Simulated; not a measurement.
# Mg (P6_3/mmc, 2 atoms in the cell): modes against uniaxial strain along c

Aim: how do the optical modes of Mg (P6_3/mmc, 2 atoms in the cell) shift and split under this strain?

Method: DFT PBEsol, scalar-relativistic, plane waves, PAW; PAW set soft_1.

### 1. The structure

Symmetry: P6_3/mmc, No. 194, hexagonal system. Conventional cell: a = 3.209 Å, b = 3.209 Å, c = 5.210 Å, α = 90.00°, β = 90.00°, γ = 120.00°. Nearest to Mg lie 12 Mg at 3.20 to 3.21 Å.

### 2. Relaxation

The cell and atoms are relaxed, since residual forces and stress would shift the frequencies.

File input.yaml:

```yaml
crystal:
  lattice:
    - [3.2093, 0.0, 0.0]
    - [-1.60465, 2.7793353284, 0.0]
    - [0.0, 0.0, 5.2103]
  atoms:
    - { symbol: Mg, position: [0.33333333, 0.66666667, 0.25] }
    - { symbol: Mg, position: [0.66666667, 0.33333333, 0.75] }
kpoints:
  mp_grid: { grid: [15, 15, 8] }
hamiltonian:
  xc: pbesol
  pseudopotentials: { kind: paw, paw: { folder: soft_1 }, xc_functional: pbe }
scf:
  occupations: { method: gaussian, width: 0.1 }
output:
  forces: true
  stress: true
  eigenvalues: true
relax:
  adjacent_minimum: "off"
  f_tol: 0.005
  max_steps: 80
  cell: { stress_tol: 0.05 }
```

Run with:

```bash
$ dft run input.yaml --threads 4 --pin off --max-ram 10240MiB --backend cpu --events-out ev --progress --plain --runs-dir out
```

Numbers of over 12 decimals in the logs are rounded to 6 here.

The log of the run:

```text
Engine: dft, x86_64-unknown-linux-gnu
Pseudopotentials: kind: paw
Pseudopotential: Mg, paw, valence charge 10, recommended cutoff 420 eV (normal), soft_1/Mg.paw
Functional definition: PBEsol
  exchange = pbesol_x
  correlation = pbesol_c
Crystal: 2 atoms, lattice volume = 46.474 Å³
Basis set: ecut = 420 eV, 941 PW (Γ), exchange–correlation on 48×48×72 points (8 copies of the dense FFT grid, shifted against one another)
Bands: 14, of which v1, the nominal top of the filled ones, is band 10 counted from 1 (9 counted from 0)
Symmetry: 24 space group operations
Space group: P63/mmc (ITA 194), of the structure as read, at distance tolerance 3.6e-5 Å
k-points: 135 of 1800
Non-local potential: Mg, projectors of the file, l = 0: 3, l = 1: 2, l = 2: 1
PAW form: soft (Blöchl's): semilocal exchange-correlation on the pseudo side does not see the compensation charge
PAW frozen core: Mg, regenerated for the run's functional, and the local potential with it (the file was generated under x = pbe(κ = 0.804, μ = 0.219515), c = pbe(β = 0.066725))
PAW one-centre angular grid: Mg, 110 points (default); XC on 64 Gauss nodes
Initial density: superposition of atomic densities (chi_scale 0.1, normalization cell)
Initial wavefunctions: pseudopotential atomic-orbital guess
Functional: x = pbesol(κ = 0.804, μ = 0.123457), c = pbesol(β = 0.046)
SCF iter   1: F=—  HF=-3824.130183 eV  |F-HF|=—  |Δ(HF+E_count)|=         —  Δρ=1.38e-2  dr2=1.19e-1  ethr=3.10e-3  ⟨swp⟩=5.1  Hψ=9795  notcnv=0
preconditioner: auto → none  [metal: Δε(μ)=0.017 eV  Ē_g=6.865 eV  σ=0.100 eV  W_gap=0.10  n_scr=8 (ndim 8)  ℏωp=10.9 eV  f_vac=0.000  D(μ)=1.00/eV (n_scr^D=2)  sad-step TF]
SCF iter   2: F=—  HF=-3824.118713 eV  |F-HF|=—  |Δ(HF+E_count)|=   1.15e-2  Δρ=9.69e-3  dr2=6.06e-2  ethr=5.96e-4  ⟨swp⟩=2.0  Hψ=3343  notcnv=0  defer=3
SCF iter   3: F=—  HF=-3824.100625 eV  |F-HF|=—  |Δ(HF+E_count)|=   1.81e-2  Δρ=1.63e-3  dr2=1.67e-3  ethr=3.03e-4  ⟨swp⟩=2.0  Hψ=2397  notcnv=0  defer=3
SCF iter   4: F=—  HF=-3824.100289 eV  |F-HF|=—  |Δ(HF+E_count)|=   3.36e-4  Δρ=1.21e-4  dr2=2.70e-6  ethr=8.34e-6  ⟨swp⟩=2.7  Hψ=3275  notcnv=0  defer=3
SCF iter   5: F=—  HF=-3824.100294 eV  |F-HF|=—  |Δ(HF+E_count)|=   4.72e-6  Δρ=1.37e-5  dr2=2.53e-8  ethr=5.00e-10  ⟨swp⟩=7.1  Hψ=9503  notcnv=0
SCF iter   6: F=-3824.100294 eV  HF=-3824.100294 eV  |F-HF|=1.45e-9  |Δ(HF+E_count)|=   2.26e-8  Δρ=2.28e-6  dr2=8.12e-10  ethr=1.26e-10  ⟨swp⟩=1.4  Hψ=5728  notcnv=0
SCF 1 converged in 6 iterations: F = -3824.100294 eV  dr2 = 8.12e-10
  greatest PAW one-centre occupation: 1.000 electrons in one spin orbital (limit 2), on the Mg atom at site 1 (counted from 0), in its partial waves of l = 0
relax step   1: F+E_penalty+E_count = -3824.10029406 eV  Δ(F+E_penalty+E_count) = +0.000e0 eV  max|allowed force component| = 3.701e-17 eV/Å  Δτ_max = 0.0000 Å  P = -1.141 GPa  Ω = 46.474 Å³  (6 SCF iters, dr2 threshold 1.00e-7 eV, accepted)
Crystal: 2 atoms, lattice volume = 45.282 Å³
Basis set: ecut = 420 eV, 905 PW (Γ), exchange–correlation on 48×48×72 points (8 copies of the dense FFT grid, shifted against one another)
Initial density: handed on by an earlier stage of this run
Initial wavefunctions: those handed on with the density
iter 1 solved again at ethr=2.08e-7 eV; its pass at ethr=3.10e-3 eV (dr2=4.17e-5 eV) is discarded
SCF iter   1: F=—  HF=-3824.106411 eV  |F-HF|=—  |Δ(HF+E_count)|=         —  Δρ=2.97e-4  dr2=4.09e-5  ethr=2.08e-7  ⟨swp⟩=2.8  Hψ=15088  notcnv=0
preconditioner: auto → none  [metal: Δε(μ)=0.018 eV  Ē_g=6.962 eV  σ=0.100 eV  W_gap=0.10  n_scr=8 (ndim 8)  ℏωp=11.0 eV  f_vac=0.000  D(μ)=0.95/eV (n_scr^D=2)]
SCF iter   2: F=—  HF=-3824.106371 eV  |F-HF|=—  |Δ(HF+E_count)|=   4.00e-5  Δρ=1.43e-4  dr2=8.76e-6  ethr=2.05e-7  ⟨swp⟩=1.0  Hψ=1890  notcnv=0
SCF iter   3: F=-3824.106361 eV  HF=-3824.106361 eV  |F-HF|=8.99e-9  |Δ(HF+E_count)|=   9.68e-6  Δρ=2.12e-6  dr2=1.37e-9  ethr=1.00e-9  ⟨swp⟩=4.9  Hψ=9888  notcnv=0
SCF 2 converged in 3 iterations: F = -3824.106361 eV  dr2 = 1.37e-9
relax step   2: F+E_penalty+E_count = -3824.10636114 eV  Δ(F+E_penalty+E_count) = -6.067e-3 eV  max|allowed force component| = 9.252e-18 eV/Å  Δτ_max = 0.0000 Å  P = -0.245 GPa  Ω = 45.282 Å³  energy of the carried Pulay correction = +3.924e-5 eV  (3 SCF iters, dr2 threshold 2.00e-7 eV, accepted)
Crystal: 2 atoms, lattice volume = 44.948 Å³
Basis set: ecut = 420 eV, 857 PW (Γ), exchange–correlation on 48×48×72 points (8 copies of the dense FFT grid, shifted against one another)
iter 1 solved again at ethr=3.41e-8 eV; its pass at ethr=3.10e-3 eV (dr2=6.82e-6 eV) is discarded
SCF iter   1: F=—  HF=-3824.106793 eV  |F-HF|=—  |Δ(HF+E_count)|=         —  Δρ=1.19e-4  dr2=7.15e-6  ethr=3.41e-8  ⟨swp⟩=3.1  Hψ=14424  notcnv=0
preconditioner: auto → none  [metal: Δε(μ)=0.032 eV  Ē_g=6.989 eV  σ=0.100 eV  W_gap=0.18  n_scr=8 (ndim 8)  ℏωp=11.1 eV  f_vac=0.000  D(μ)=0.96/eV (n_scr^D=2)]
SCF iter   2: F=—  HF=-3824.106777 eV  |F-HF|=—  |Δ(HF+E_count)|=   1.60e-5  Δρ=5.60e-5  dr2=1.46e-6  ethr=3.41e-8  ⟨swp⟩=1.0  Hψ=1890  notcnv=0
SCF iter   3: F=-3824.106776 eV  HF=-3824.106776 eV  |F-HF|=6.87e-10  |Δ(HF+E_count)|=   1.03e-6  Δρ=1.51e-6  dr2=6.49e-10  ethr=1.00e-9  ⟨swp⟩=3.8  Hψ=7927  notcnv=0
SCF 3 converged in 3 iterations: F = -3824.106776 eV  dr2 = 6.49e-10
relax step   3: F+E_penalty+E_count = -3824.10677633 eV  Δ(F+E_penalty+E_count) = -4.152e-4 eV  max|allowed force component| = 9.021e-17 eV/Å  Δτ_max = 0.0000 Å  P = +0.030 GPa  Ω = 44.948 Å³  energy of the carried Pulay correction = +5.067e-5 eV  (3 SCF iters, dr2 threshold 2.00e-7 eV, accepted)
Initial wavefunctions: pseudopotential atomic-orbital guess (no wavefunctions were taken with the density)
iter 1 solved again at ethr=1.73e-8 eV; its pass at ethr=3.10e-3 eV (dr2=3.45e-6 eV) is discarded
SCF iter   1: F=—  HF=-3824.106735 eV  |F-HF|=—  |Δ(HF+E_count)|=         —  Δρ=1.17e-5  dr2=1.02e-8  ethr=1.73e-8  ⟨swp⟩=3.4  Hψ=15784  notcnv=0
SCF iter   2: F=—  HF=-3824.106723 eV  |F-HF|=—  |Δ(HF+E_count)|=   1.21e-5  Δρ=4.90e-6  dr2=1.45e-9  ethr=5.08e-11  ⟨swp⟩=2.0  Hψ=3260  notcnv=0
SCF iter   3: F=—  HF=-3824.106723 eV  |F-HF|=—  |Δ(HF+E_count)|=   3.76e-9  Δρ=1.08e-6  dr2=7.57e-11  ethr=7.23e-12  ⟨swp⟩=2.0  Hψ=3228  notcnv=0
SCF iter   4: F=-3824.106723 eV  HF=-3824.106723 eV  |F-HF|=1.36e-12  |Δ(HF+E_count)|=  3.23e-10  Δρ=6.93e-8  dr2=9.06e-13  ethr=1.00e-12  ⟨swp⟩=6.5  Hψ=8757  notcnv=0
SCF 4 converged in 4 iterations: F = -3824.106723 eV  dr2 = 9.06e-13
relax step   4: F+E_penalty+E_count = -3824.10672277 eV  Δ(F+E_penalty+E_count) = +5.356e-5 eV  max|allowed force component| = 9.946e-17 eV/Å  Δτ_max = 0.0000 Å  P = +0.031 GPa  Ω = 44.948 Å³  stress off target by 3.87e-2 GPa  SCF on the basis re-selected at this cell (its energy is not comparable with the rows above)  (4 SCF iters)
basis re-selected at this cell: Δ(F+E_penalty+E_count) = +5.356e-5 eV, ΔP = +0.001 GPa vs the last step (what re-selecting the basis moved, of the pressure what is left beyond the Pulay correction that the steps carried, after the strain that the cell walked since its last selection, with what the two solves' SCF thresholds leave and, on support functions, any second-order correction that the steps lacked; it is no m [...]
SCF converged after 4 iterations
Free energy (F): -3824.106723 eV
Harris-Foulkes:  -3824.106723 eV  (|F-HF|=1.36e-12)
Internal energy: -3824.101930 eV  (E = F + TS)
E sigma→0 (E₀):  -3824.104326 eV
Entropy (-TS):   -0.004793 eV (-2.397 meV/atom)
Fermi energy:    5.734847 eV
--- Per-component energies (eV) ---
  E_band       = -709.502025
  E_kinetic    = 138.606444
  E_local      = -3411.228902  (includes V_loc(G=0)·N_el)
  E_nonlocal   = 391.930047
  E_hartree    = 1161.648820
  E_xc         = -51.511063
  E_vxc        = -66.755746  (∫ρ·V_xc dr)
  E_paw        = -580.037747  (= ΣΔE_a)
  E_vpaw       = -85.351201  (= ΣTr[D̂ρ^β])
  E_aug_tail   = -0.000294  (compensation charges beyond the density's cutoff)
  E_ewald      = -1473.626959
  E_core_change = 0.117725  (= ΣΔE_core)
  E_smearing   = -0.004793  (= −TS)
  E_closure    = 0.000000  (closes the sum)
  Σ components = -3824.106723   (vs F -3824.106723, Δ=0.00e0)
--- Forces (eV/Å), atoms counted from 1 ---
  atom   1  Mg    -0.00000000     0.00000000     0.00000000
  atom   2  Mg    -0.00000000    -0.00000000     0.00000000
  max |Σ_I F_I| component: 9.25e-18 eV/Å
--- Stress (GPa, compression-positive) ---
        0.038722       0.000000       0.000000
        0.000000       0.038722       0.000000
        0.000000       0.000000       0.017048
  P = ⅓ Tr σ = 0.0315 GPa (0.315 kbar)
--- Band table (eV; the first three rows and the last of 135) ---
  k-point 0: bands = [... 6 lower, -36.8051, -36.8051, -1.2804, 4.0930, 4.6220, 16.6430, 16.6430, 16.7716]
  k-point 1: bands = [... 6 lower, -36.8053, -36.8053, -1.1897, 3.0399, 5.8301, 16.7136, 16.7136, 16.8315]
  k-point 2: bands = [... 6 lower, -36.8060, -36.8060, -0.9184, 1.9199, 7.4152, 15.0891, 16.9180, 16.9180]
  k-point 134: bands = [... 6 lower, -36.8121, -36.8121, 5.9031, 5.9031, 6.3814, 6.3814, 7.2929, 7.2929]
--- Relaxed structure (3 steps of the walk, 3 accepted, 1 SCFs on fresh bases) ---
  F+E_penalty+E_count = -3824.10672277 eV   max|allowed force component| = 9.946e-17 eV/Å   (the final SCF, on the basis selected at the relaxed cell)
  cell:  # Å, volume = 44.9484 Å³
    - [3.187710, 0.0, 0.0]
    - [-1.593855, 2.760638, 0.0]
    - [0.0, 0.0, 5.107709]
  atoms:
    - { symbol: Mg, position: [0.333333, 0.666667, 0.25] }
    - { symbol: Mg, position: [0.666667, 0.333333, 0.750000] }
```

The job ended after 3.7 s (4 threads of Intel Xeon Platinum 8488C (Sapphire Rapids), shared host; peak memory 0.44 GiB).

Step by step:

```tsv
step	energy less that of the first step (eV)	largest force component (eV/Å)	pressure (GPa)	volume (Å³)
1	0.0000	0.0000	-1.14	46.47
2	-0.0061	0.0000	-0.24	45.28
3	-0.0065	0.0000	0.03	44.95
4*	-0.0064	0.0000	0.03	44.95
```

Relaxation steps marked * repeat the geometry before them on a plane-wave basis chosen anew for their cell, so energy and pressure can jump there.

Forces are held to the 24 operations that the run works with; a distortion that breaks them can't arise in this run.

```tsv
conventional cell, symmetrised	before	after	change
a (Å)	3.209	3.188	-0.7 %
b (Å)	3.209	3.188	-0.7 %
c (Å)	5.210	5.108	-2.0 %
volume (Å³/atom)	23.24	22.47	-3.3 %
```

The relaxed structure:

```
Mg
1.0
     3.18771    0.00000    0.00000
    -1.59386    2.76064    0.00000
     0.00000    0.00000    5.10771
Mg
2
Direct
  0.33333 0.66667 0.25000
  0.66667 0.33333 0.75000
```

Numbers from this step:

| Quantity | Value |
| --- | --- |
| pressure | 0.03150 GPa |
| volume per atom | 22.47 Å³ |
| gap on the k-mesh | 0 eV |

In this step the volume went from 23.24 to 22.47 Å³/atom.

### 3. Tight relaxation

Phonons need small forces and stress, so the relaxation is finished with tight tolerances on 15×15×8 k points.

input.yaml, the sections that differ from step 2:

```yaml
crystal:
  lattice:
    - [3.18771012, 0.0, 0.0]
    - [-1.59385506, 2.7606379438, 0.0]
    - [0.0, 0.0, 5.1077088303]
  atoms:
    - { symbol: Mg, position: [0.3333333333, 0.6666666667, 0.25] }
    - { symbol: Mg, position: [0.6666666667, 0.3333333333, 0.75] }
scf:
  occupations: { method: methfessel_paxton, width: 0.2 }
output:
  forces: true
  stress: true
  eigenvalues: true
  write_density: true
  write_potential: true
  elf: true
  volumetric_format: npy
relax:
  adjacent_minimum: "off"
  f_tol: 0.001
  max_steps: 60
  cell: { stress_tol: 0.01 }
# kpoints, hamiltonian: as in step 2
```

The log of the run:

```text
[...]
Crystal: 2 atoms, lattice volume = 44.948 Å³
Basis set: ecut = 420 eV, 857 PW (Γ), exchange–correlation on 48×48×72 points (8 copies of the dense FFT grid, shifted against one another)
Bands: 14, of which v1, the nominal top of the filled ones, is band 10 counted from 1 (9 counted from 0)
Symmetry: 24 space group operations
[...]
k-points: 135 of 1800
[...]
k-point 134: bands = [... 6 lower, -36.8187, -36.8187, 5.8921, 5.8921, 6.3739, 6.3739, 7.2776, 7.2776]
--- Relaxed structure (3 steps of the walk, 3 accepted, 1 SCFs on fresh bases) ---
[...]
cell:  # Å, volume = 44.9780 Å³
    - [3.190832, 0.0, 0.0]
    - [-1.595416, 2.763342, 0]
    - [0.0, 0, 5.101071]
  atoms:
    - { symbol: Mg, position: [0.333333, 0.666667, 0.25] }
    - { symbol: Mg, position: [0.666667, 0.333333, 0.750000] }
[key lines of the parts left out:]
SCF converged after 4 iterations
Free energy (F): -3824.104957 eV
Fermi energy:    5.725745 eV
P = ⅓ Tr σ = 0.0029 GPa (0.029 kbar)
```

Run time: 3.3 s. Hardware: 4 threads; peak memory 0.44 GiB.

Relaxation path:

```tsv
step	energy less that of the first step (eV)	largest force component (eV/Å)	pressure (GPa)	volume (Å³)
1	0.0000	0.0000	0.03	44.95
2	0.0000	0.0000	0.00	44.98
3	0.0000	0.0000	0.00	44.98
4*	0.0000	0.0000	0.00	44.98
```

Relaxation steps marked * repeat the geometry before them on a plane-wave basis chosen anew for their cell, so energy and pressure can jump there.

The run keeps the 24 symmetry operations that it works with, so distortions that break them were not tested.

```tsv
conventional cell, symmetrised	before	after	change
a (Å)	3.188	3.191	+0.1 %
b (Å)	3.188	3.191	+0.1 %
c (Å)	5.108	5.101	-0.1 %
volume (Å³/atom)	22.47	22.49	+0.1 %
```

The relaxed structure:

```cif
data_structure
_symmetry_space_group_name_H-M 'P 1'
_symmetry_Int_Tables_number 1
_cell_length_a 3.1908
_cell_length_b 3.1908
_cell_length_c 5.1011
_cell_angle_alpha 90.000
_cell_angle_beta 90.000
_cell_angle_gamma 120.000
_cell_volume 44.98
loop_
_atom_site_label
_atom_site_type_symbol
_atom_site_fract_x
_atom_site_fract_y
_atom_site_fract_z
_atom_site_occupancy
Mg1 Mg 0.33333 0.66667 0.25000 1
Mg2 Mg 0.66667 0.33333 0.75000 1
```

Numbers from this step:

| Property | Result |
| --- | --- |
| pressure | 0.002878 GPa |
| volume per atom | 22.49 Å³ |

Valence density in the ac plane at fractional y = 0.333, with atoms of Mg within 0.2 Å of it. It is the smooth field of the valence electrons, not physical close to the nuclei.

Ten steps, logarithmic in the rise over the least value, from '0' (0 e/Å³) to '9' (26 e/Å³):
```
0000000000000000
0000000000000000
0000000001121000
0000000014665200
0000000047887510
0000000158999620
0000000158999620
0000000047887510
0000000014665200
0000000001121000
0000000000000000
0000000000000000
0000000000000000
0000000000000000
0000000000000000
0000000000000000
0000000000000000
0000000000000000
0000000000000000
0000000000000000
0000000000000000
0000000000000000
0000000000000000
0000000000000000
0000000000000000
0000000000000000
```
Columns run along a (3.2 Å), rows up along c (5.1 Å). Atoms in or near the plane, at fractional coordinates: Mg at (0.67, 0.75).

ELF in the ac plane at fractional y = 0.333, with atoms of Mg within 0.2 Å of it. It is the smooth field of the valence electrons, not physical close to the nuclei.

Values, 22 rows by 16 columns, each cell a mean:
```
0.51 0.53 0.53 0.53 0.53 0.52 0.48 0.38 0.26 0.17 0.13 0.13 0.15 0.22 0.34 0.45
0.43 0.52 0.55 0.55 0.53 0.47 0.33 0.16 0.08 0.07 0.09 0.10 0.08 0.07 0.12 0.27
0.30 0.48 0.55 0.56 0.52 0.37 0.16 0.06 0.11 0.21 0.27 0.28 0.24 0.14 0.06 0.11
0.19 0.43 0.55 0.56 0.49 0.27 0.08 0.09 0.25 0.34 0.30 0.29 0.34 0.30 0.13 0.06
0.13 0.38 0.55 0.56 0.46 0.21 0.05 0.15 0.34 0.30 0.17 0.14 0.25 0.36 0.21 0.06
0.12 0.38 0.54 0.56 0.46 0.20 0.05 0.15 0.34 0.29 0.15 0.12 0.23 0.36 0.22 0.06
0.17 0.42 0.55 0.56 0.48 0.26 0.07 0.09 0.27 0.34 0.29 0.27 0.33 0.32 0.14 0.05
0.28 0.48 0.55 0.56 0.51 0.36 0.15 0.06 0.12 0.24 0.30 0.30 0.27 0.16 0.07 0.10
0.42 0.52 0.55 0.55 0.53 0.46 0.30 0.14 0.07 0.08 0.11 0.12 0.09 0.07 0.11 0.24
0.50 0.53 0.54 0.54 0.54 0.52 0.46 0.35 0.23 0.15 0.12 0.11 0.13 0.20 0.31 0.43
0.54 0.52 0.51 0.51 0.52 0.53 0.54 0.52 0.48 0.42 0.38 0.38 0.41 0.46 0.50 0.53
0.51 0.47 0.44 0.43 0.45 0.49 0.54 0.57 0.59 0.60 0.60 0.60 0.60 0.59 0.58 0.55
0.43 0.35 0.29 0.29 0.32 0.40 0.48 0.56 0.61 0.63 0.64 0.64 0.64 0.62 0.59 0.52
0.30 0.19 0.15 0.14 0.18 0.26 0.39 0.52 0.60 0.65 0.66 0.66 0.65 0.63 0.56 0.45
0.18 0.10 0.08 0.08 0.10 0.16 0.29 0.46 0.59 0.65 0.67 0.68 0.66 0.62 0.53 0.35
0.12 0.07 0.06 0.06 0.07 0.12 0.24 0.42 0.57 0.65 0.68 0.68 0.67 0.62 0.50 0.29
0.12 0.07 0.06 0.06 0.07 0.11 0.23 0.41 0.57 0.65 0.68 0.68 0.67 0.62 0.49 0.28
0.17 0.09 0.07 0.07 0.09 0.15 0.28 0.45 0.59 0.65 0.67 0.68 0.67 0.62 0.52 0.34
0.28 0.18 0.13 0.13 0.16 0.25 0.38 0.51 0.60 0.65 0.66 0.67 0.66 0.63 0.56 0.44
0.42 0.32 0.27 0.26 0.30 0.38 0.47 0.56 0.61 0.64 0.65 0.65 0.64 0.62 0.58 0.51
0.50 0.45 0.42 0.41 0.44 0.48 0.53 0.57 0.59 0.60 0.61 0.61 0.60 0.60 0.58 0.55
0.54 0.52 0.50 0.50 0.51 0.53 0.54 0.54 0.52 0.48 0.45 0.45 0.47 0.51 0.54 0.54
```
Columns run along a (3.2 Å), rows up along c (5.1 Å). Atoms in or near the plane, at fractional coordinates: Mg at (0.67, 0.75).

Electrostatic potential energy in the ac plane at fractional y = 0.333, with atoms of Mg within 0.2 Å of it. With pseudopotentials it is smooth inside the atoms' cores, unlike the true potential.

Ten even steps from '_' (-69 eV) to '@' (8 eV):
```
@@@@@@@@@@@@@@@@@@@@@@@@@@@@@@@@
@@@@@@@@@@@@@@@@@@%%%%%%%%@@@@@@
@@@@@@@@@@@@@@@@%%##******%%%%@@
@@@@@@@@@@@@@@%%**==::::--++%%@@
@@@@@@@@@@@@%%##==________--**%%
@@@@@@@@@@@@%%**--________..++%%
@@@@@@@@@@@@%%**--________..++%%
@@@@@@@@@@@@%%##==________--**%%
@@@@@@@@@@@@@@%%**==::::--++%%@@
@@@@@@@@@@@@@@@@%%##******%%%%@@
@@@@@@@@@@@@@@@@@@%%%%%%%%@@@@@@
@@@@@@@@@@@@@@@@@@@@@@@@@@@@@@@@
@@@@@@@@@@@@@@@@@@@@@@@@@@@@@@@@
@@@@@@@@@@@@@@@@@@@@@@@@@@@@@@@@
@@@@@@@@@@@@@@@@@@@@@@@@@@@@@@@@
@@@@@@@@@@@@@@@@@@@@@@@@@@@@@@@@
@@@@@@@@@@@@@@@@@@@@@@@@@@@@@@@@
@@@@%%%%%%@@@@@@@@@@@@@@@@@@@@@@
@@%%%%%%%%@@@@@@@@@@@@@@@@@@@@@@
@@%%%%%%%%@@@@@@@@@@@@@@@@@@@@@@
@@@@%%%%%%@@@@@@@@@@@@@@@@@@@@@@
@@@@@@@@@@@@@@@@@@@@@@@@@@@@@@@@
@@@@@@@@@@@@@@@@@@@@@@@@@@@@@@@@
@@@@@@@@@@@@@@@@@@@@@@@@@@@@@@@@
@@@@@@@@@@@@@@@@@@@@@@@@@@@@@@@@
@@@@@@@@@@@@@@@@@@@@@@@@@@@@@@@@
```
Columns run along a (3.2 Å; values clipped at the 3rd and 97th percentile), rows up along c (5.1 Å). Atoms in or near the plane, at fractional coordinates: Mg at (0.67, 0.75).

The forces vanish by symmetry and the pressure is 0.003 GPa, within the tolerances set. The cell now holds 22.49 Å³/atom.

[end of part 1 of 2]

[Logs are printed without paths, hosts, clocks, repeated set-up lines and the standing remarks that a program may print on its own settings, such as how far it seeks lower states.]

[Hosts, paths, dates, database ids (printed as entryN), source tags and the programs' standing remarks are cut or masked in the printed files.]
